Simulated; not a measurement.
# TiSe2 monolayer (1T): energy less the reference against strain, fitted and tested on a withheld row

System: TiSe2 monolayer (1T), 1 Ti and 2 Se in the cell. From the study “TiSe2 monolayer (1T) under uniaxial strain along the armchair direction, normal to a, with the width clamped”.

Method: DFT PBEsol, scalar-relativistic, plane waves, PAW; PAW set soft_1. Settings shared by all rows: cutoff 420 eV, 15×15×1 k-mesh. The width is clamped, so the contraction across the strain that a free sheet shows is left out. The starting cell was built on a prototype and not taken from a measurement. The PAW files were made for PBE; the program adapts parts of them to the functional of the run, but their partial waves stay those of PBE, an approximation that was not tested in this session. Only the zone centre was solved, so an instability at another wavevector cannot show here.

Energies are extrapolated to zero smearing, and E0 is that at rest; the cell is clamped and the atoms are relaxed; all runs use 15×15×1 k points and Methfessel-Paxton smearing of 0.2 eV.

The table, with one value held back:

```csv
strain (%),energy less the reference (meV/atom)
-3,?
-2,2.88
-1,0.70
0,0.00
1,0.71
2,2.76
3,6.03
4,10.48
5,16.07
```

Q: What energy less the reference should the row at strain = -3 % hold? Fit a suitable law to the other rows.

**Law.** Counted from rest, the energy starts with the square of the strain, and a cubic term holds the first anharmonic part. In symbols, E = c2 x² + c3 x³, x in %, with energy less the reference in meV/atom.

**Fit.** Least squares on 7 rows gives c2 = 0.70357 and c3 = -0.012088.

```csv
strain (%),computed,fit,computed − fit
-2,2.88,2.911,-0.031
-1,0.70,0.716,-0.016
1,0.71,0.691,0.019
2,2.76,2.718,0.042
3,6.03,6.006,0.024
4,10.48,10.483,-0.003
5,16.07,16.078,-0.008
```

The cubic term is negative, so stretching costs less than compression of the same size.

**Prediction.** At strain = -3 % the law predicts 6.659 meV/atom. The computed value is 6.57 meV/atom, 0.089 below the prediction. The row lies beyond the fitted rows, so this is an extrapolation. The miss is 3.7 times the rms residual of the fit, 0.024.

Wall times in the study that this comes from, which may hold more runs than are used here (PBEsol, TiSe2, 3 atoms, k-mesh 15×15×1, cutoff 420 eV), all on 4 threads of Arm Neoverse N1, shared host:

| run | runs | wall time |
| --- | --- | --- |
| cell relaxation | 2 | 36 to 37 s each |
| DFPT phonons | 9 | 3.6 to 5.5 min each |
| relaxation of atoms | 8 | 56 to 87 s each |

[Logs are printed without paths, hosts, clocks, repeated set-up lines and the standing remarks that a program may print on its own settings, such as how far it seeks lower states.]

[Hosts, paths, dates, database ids (printed as entryN), source tags and the programs' standing remarks are cut or masked in the printed files.]
